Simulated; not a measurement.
# CdS monolayer under uniaxial strain along a, the zigzag direction, with the width clamped, part 3 of 3

Wanted: the shifts of the zone-centre modes of CdS monolayer with strain.

DFT PBE, scalar-relativistic, plane waves, PAW; PAW set soft_1.

So far, highest optical mode at the zone centre (no LO-TO term) (cm⁻¹): step 4 (modes at rest) 289; step 6 (strain 5 %) 250.

## (7) A member of the series: uniaxial strain of -3 % along a, the zigzag direction, with the width clamped

The cell takes a uniaxial strain of -3 % along a, the zigzag direction, with the width clamped. The cell is held, and the atoms relax in it.

input.yaml

```yaml
crystal:
  lattice:
    - [4.1226453207, 0.0, 0.0]
    - [-2.0613226604, 3.6807377099, 0.0]
    - [0.0, 0.0, 23.8]
  atoms:
    - { symbol: Cd, position: [0.3349659468, 0.6699318936, 0.4201680672] }
    - { symbol: S, position: [0.6650340532, 0.3300681064, 0.4201680672] }
  periodic: [true, true, false]
kpoints:
  mp_grid: { grid: [9, 9, 1] }
hamiltonian:
  xc: pbe
  pseudopotentials: { kind: paw, paw: { folder: soft_1 } }
scf:
  occupations: { method: fixed }
output:
  forces: true
  stress: true
  eigenvalues: true
relax:
  adjacent_minimum: "off"
  f_tol: 0.001
  max_steps: 60
```

Launch:

```bash
> dft run input.yaml --threads 4 --pin off --max-ram 16384MiB --backend cpu --events-out ev --progress --plain --runs-dir out
```

Numbers of over 12 decimals in the logs are rounded to 6 here.

What it wrote:

```text
[...]
Crystal: 2 atoms, lattice volume = 361.150 Å³
Basis set: ecut = 420 eV, 6981 PW (Γ), exchange–correlation on 60×60×320 points (8 copies of the dense FFT grid, shifted against one another)
Bands: 17, of which v1, the nominal top of the filled ones, is band 13 counted from 1 (12 counted from 0)
Symmetry: 4 space group operations
[...]
--- Relaxed structure (4 steps of the walk, 4 accepted, 0 SCFs on fresh bases) ---
  F+E_penalty+E_count = -9157.38315806 eV   max|allowed force component| = 5.951e-4 eV/Å
  cell:  # Å, volume = 361.1502 Å³
    - [4.1226453207, 2.8001693269271774e-11, 0.0]
    - [-2.061322660375, 3.680738, 0.0]
    - [0.0, 0.0, 23.8]
  atoms:
    - { symbol: Cd, position: [0.335821, 0.671642, 0.420168] }
    - { symbol: S, position: [0.664179, 0.328358, 0.420168] }
[key lines of the parts left out:]
SCF converged after 2 iterations
Free energy (F): -9157.383158 eV
Fermi energy:    -5.563082 eV
P = ½ c Tr σ = 1.2004 N/m
```

Run time: 16 s. Hardware: 4 threads of Arm Neoverse V1, shared host; peak memory 0.65 GiB; 61 s of CPU time.

The steps of the relaxation:

| step | energy less that of the first step (eV) | largest force component (eV/Å) |
| --- | --- | --- |
| 1 | 0.0000 | 0.1145 |
| 2 | -0.0006 | 0.0402 |
| 3 | -0.0007 | 0.0006 |
| 4 | -0.0007 | 0.0006 |

Forces are held to the 4 operations that the run works with; a distortion that breaks them can't arise in this run.

The relaxed structure:

```xyz
2
Lattice="4.1226 0.0000 0.0000 -2.0613 3.6807 0.0000 0.0000 0.0000 23.8000" Properties=species:S:1:pos:R:3
Cd    0.0000    2.4721   10.0000
S     2.0613    1.2086   10.0000
```

Numbers from this step:

| Quantity | Value |
| --- | --- |
| gap on the k-mesh | 1.616 eV |
| area per atom | 7.587 Å² |

The largest force component left is 0.60 meV/Å.

## (8) Modes of this member: uniaxial strain of -3 % along a, the zigzag direction, with the width clamped

The zone-centre modes follow for uniaxial strain of -3 % along a, the zigzag direction, with the width clamped.

input.yaml, the sections that differ from step 7:

```yaml
crystal:
  lattice:
    - [4.1226453207, 0.0, 0.0]
    - [-2.0613226604, 3.6807377099, 0.0]
    - [0.0, 0.0, 23.8]
  atoms:
    - { symbol: Cd, position: [0.3358210349, 0.6716420699, 0.4201680672] }
    - { symbol: S, position: [0.6641789651, 0.3283579301, 0.4201680672] }
  periodic: [true, true, false]
output:
  eigenvalues: true
phonons:
  method: dfpt
# kpoints, hamiltonian, scf: as in step 7
# relax: removed
```

What it wrote:

```text
[...]
Crystal: 2 atoms, lattice volume = 361.150 Å³
Basis set: ecut = 420 eV, 6981 PW (Γ), exchange–correlation on 60×60×320 points (8 copies of the dense FFT grid, shifted against one another)
Bands: 17, of which v1, the nominal top of the filled ones, is band 13 counted from 1 (12 counted from 0)
Symmetry: 4 space group operations
[...]
k-point 2: bands = [... 9 lower, -12.6136, -7.7209, -6.6812, -6.2066, -2.3376, -0.5900 (-0.5901°), 0.1197, 0.8478]
  k-point 24: bands = [... 9 lower, -12.4470, -8.8354, -7.5580, -6.1460, -1.0275, -0.8164, 0.6923, 1.5310]
  ° read free of the cell's end (the report's vacuum.weakly_bound_levels)
[...]
ASR residual: 5.202e-5 → 0.000e0 eV/Å²; symmetrization residual: 2.441e-5 eV/Å²
[...]
ASR residual per site (eV/Å²): 5.20e-5 3.30e-5
  Γ frequencies (cm⁻¹): 0.00 0.00 0.00 27.07 309.83 318.94
[...]
[key lines of the parts left out:]
SCF converged after 10 iterations
Free energy (F): -9157.383158 eV
Fermi energy:    -5.563079 eV
```

Wall time 33 s (4 threads); peak memory 0.98 GiB.

Numbers from this step:

* sum-rule residual before enforcement: 5.20e-5 eV/Å²
* highest optical mode at the zone centre (no LO-TO term): 318.9 cm⁻¹
* lowest optical zone-centre mode: 27.07 cm⁻¹

Without the LO-TO term. Patterns of degenerate modes are one choice out of their space. Modes at Γ, with each element's share of the kinetic energy:

| mode | frequency (cm⁻¹) | symmetry | Cd % | S % |
| --- | --- | --- | --- | --- |
| 1 | 0.0 | acoustic | 78 | 22 |
| 2 | 0.0 | acoustic | 78 | 22 |
| 3 | 0.0 | acoustic | 78 | 22 |
| 4 | 27.1 | B1 | 22 | 78 |
| 5 | 309.8 | B2 | 22 | 78 |
| 6 | 318.9 | A1 | 22 | 78 |

Displacements in mode 4 (27.1 cm⁻¹), the largest set to 1:
```
Cd1  0.00  0.00 -0.29
S2   0.00  0.00  1.00
```

Displacements in mode 6 (318.9 cm⁻¹), the largest set to 1:
```
Cd1  0.00 -0.29  0.00
S2   0.00  1.00  0.00
```

The lowest optical mode is real, 27.1 cm⁻¹, and the highest lies at 318.9 cm⁻¹.

For the highest optical mode at the zone centre (no LO-TO term), step 4 gave 289 cm⁻¹; this run, with strain -3 %, gives 319 cm⁻¹ (+10 %).

## (9) All members side by side

The members are set side by side, also those not shown above.

Energies are extrapolated to zero smearing, and E0 is that at rest; the cell is clamped and the atoms are relaxed. State of the crystal along the series:

| strain (%) | E - E0 (meV/atom) | gap on mesh (eV) |
| --- | --- | --- |
| -3 | 10.37 | 1.616 |
| -2 | 4.557 | 1.626 |
| -1 | 1.127 | 1.631 |
| 0 | 0 | 1.632 |
| 1 | 1.09 | 1.567 |
| 2 | 4.309 | 1.504 |
| 3 | 9.569 | 1.442 |
| 4 | 16.77 | 1.383 |
| 5 | 25.82 | 1.326 |

Optical modes are counted from below at rest and tracked from member to member by their patterns, and modes that stay within 0.3 cm⁻¹ of each other stand once; labels, where given, are those at rest, then, where named, those of the strained cell; the cell is clamped and the atoms are relaxed. Optical modes along the series:

| strain (%) | optical mode 1 A2'' (cm⁻¹) | optical mode 2 E' to A1 single part (cm⁻¹) | optical mode 3 E' single part (cm⁻¹) |
| --- | --- | --- | --- |
| -3 | 27.07 | 318.9 | 309.8 |
| -2 | 41.24 | 308.3 | 303.2 |
| -1 | 51.02 | 298.3 | 296.2 |
| 0 | 58.64 | 288.7 | 288.7 |
| 1 | 64.89 | 279.8 | 280.7 |
| 2 | 70.15 | 271.4 | 272.3 |
| 3 | 74.64 | 263.7 | 263.3 |
| 4 | 78.51 | 256.6 | 253.9 |
| 5 | 81.85 | 250.1 | 243.9 |

Value and slope at zero strain of a cubic (a lower polynomial where under five rows exist) through the rows within 2 % of rest. Slopes at rest:

| mode | frequency (cm⁻¹) | shift per percent of strain (cm⁻¹) |
| --- | --- | --- |
| optical mode 1 A2'' | 58.7 | 6.84 |
| optical mode 2 E' to A1 single part | 288.7 | -9.24 |
| optical mode 3 E' single part | 288.7 | -7.74 |

## (10) Outcome

```yaml
members: 9
highest_optical_mode_at_the_zone_centre_no_lo_to_term_at_rest: 288.7 cm⁻¹
optical_mode_1_a2_shift_per_percent: 6.84 cm⁻¹
optical_mode_2_e_to_a1_single_part_shift_per_percent: -9.24 cm⁻¹
optical_mode_3_e_single_part_shift_per_percent: -7.74 cm⁻¹
```

**Reading.** The strain lowers the symmetry: the level at 288.7 cm⁻¹ splits, into 250.1 and 243.9 cm⁻¹ at +5 %. Within 2 % of rest optical mode 1 A2'' bends away from a straight line, so a single slope holds only near rest. The fastest shift in the table of slopes is -9.2 cm⁻¹ for each percent (optical mode 2 E' to A1 single part). The width is clamped, so the contraction across the strain that a free sheet shows is left out. These are harmonic frequencies at zero temperature: anharmonic shifts, linewidths and thermal expansion are left out. The starting cell was built on a prototype and not taken from a measurement. Only the zone centre was solved, so an instability at another wavevector cannot show here. In a sheet the LO-TO splitting vanishes at the zone centre, so no such term is missing here.

[Logs are printed without paths, hosts, clocks, repeated set-up lines and the standing remarks that a program may print on its own settings, such as how far it seeks lower states.]

[Hosts, paths, dates, database ids (printed as entryN), source tags and the programs' standing remarks are cut or masked in the printed files.]
